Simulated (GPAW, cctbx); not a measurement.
# BiPd: what bonding does to one electron reflection, worked out

BiPd, P6_3/mmc (no. 194), a = 3.5312 Å, b = 3.5312 Å, c = 8.3656 Å, α = 90.00°, β = 90.00°, γ = 120.00°.

```csv
atom,mult.,x,y,z
Bi1,2,0,0,0
Pd1,2,1/3,2/3,1/4
```

The structure was built from the NiAs structure type, with a starting volume within about 10 % of a database entry's, and then relaxed; it need not be the stable form.

A DFT run (GPAW, PBE, 450 eV, 8×8×3 k-points (along the axes of the calculation cell), Fermi–Dirac width 0.1 eV) gives the static X-ray structure factor of 002 as 69.761 e for the conventional cell; superposed free atoms give 69.609 e. **Problem.** Find the Fourier component V of the crystal potential and the two-beam extinction distance at 200 kV in both cases.

## Step 1: Geometry

The cell volume is Ω = 90.34 Å³ and d(002) = 4.1828 Å, so g = 1/d = 0.2391 Å⁻¹.

## Step 2: The nuclei

Electrons feel nuclei as well as electrons, so the nuclear charges are summed with the same phases.

Phase sums Σ exp(2πi h·x), turned so that the total is real and positive: Bi +2.000, Pd -2.000. Then F_Z = 83 × (+2.000) + 46 × (-2.000) = 74.00 e. The electron term has the same sign for this reflection.

## Step 3: Mott–Bethe

Poisson's equation, term by term, gives V = (e/4πε₀)(F_Z − F)/(πΩg²), with e/4πε₀ = 14.3996 V Å.

The prefactor is 14.3996 × 4.1828²/(π × 90.34) = 0.88768 V per electron. Free atoms: (74.00 − 69.609) × 0.88768 = 3.898 V. Crystal: (74.00 − 69.761) × 0.88768 = 3.763 V. F changes by +0.22 % and V by -3.5 %: the same 0.15 e is measured against F_Z − F = 4.4 e in place of F = 69.6 e.

## Step 4: Extinction distance

In the two-beam case ξ = 1/(λU) with U = 2γm₀eV/h², that is ξ = 150.41 V Å²/(γλV).

At 200 kV, λ = 0.02508 Å and γ = 1.3914. Free atoms: ξ = 1106 Å. Crystal: ξ = 1146 Å. The thickness fringes go as sin²(πt/ξ), so the two patterns slip by a quarter of a period when t|1/ξ₁ − 1/ξ₀| = 1/4, at t ≈ 799 nm. Thermal motion, absorption and many-beam coupling, left out here, change a real pattern.

## Step 5: Answer

V(002) is 3.76 V against 3.90 V, and ξ is 1146 against 1106 Å. Limits: static atoms, two beams.

Run times and hardware (BiPd), on shared hosts:

| program | run | level | atoms | k-mesh | cutoff | hardware | wall time |
| --- | --- | --- | --- | --- | --- | --- | --- |
| GPAW | relaxation | PBE | 4 | 5×5×3 | 570 eV | 4 MPI ranks of Arm Neoverse N1 | 3.5 min |
| GPAW | SCF and density | PBE | 4 | 8×8×3 | 450 eV | 4 MPI ranks of Arm Neoverse N1 | 31 s |
| cctbx | structure factors | – | – | – | – | 1 thread of Arm Neoverse N1 | 0.48 s |

Each time is that of one step. Some steps read the files of earlier runs, which need not all be listed here.

[Outputs are excerpts: Python notices, other lines and further rows are left out; steps that failed or that the build refused (PBEsol, TPSS) are not shown.]

[Logs are printed without paths, hosts, clocks, repeated set-up lines and the standing remarks that a program may print on its own settings, such as how far it seeks lower states.]
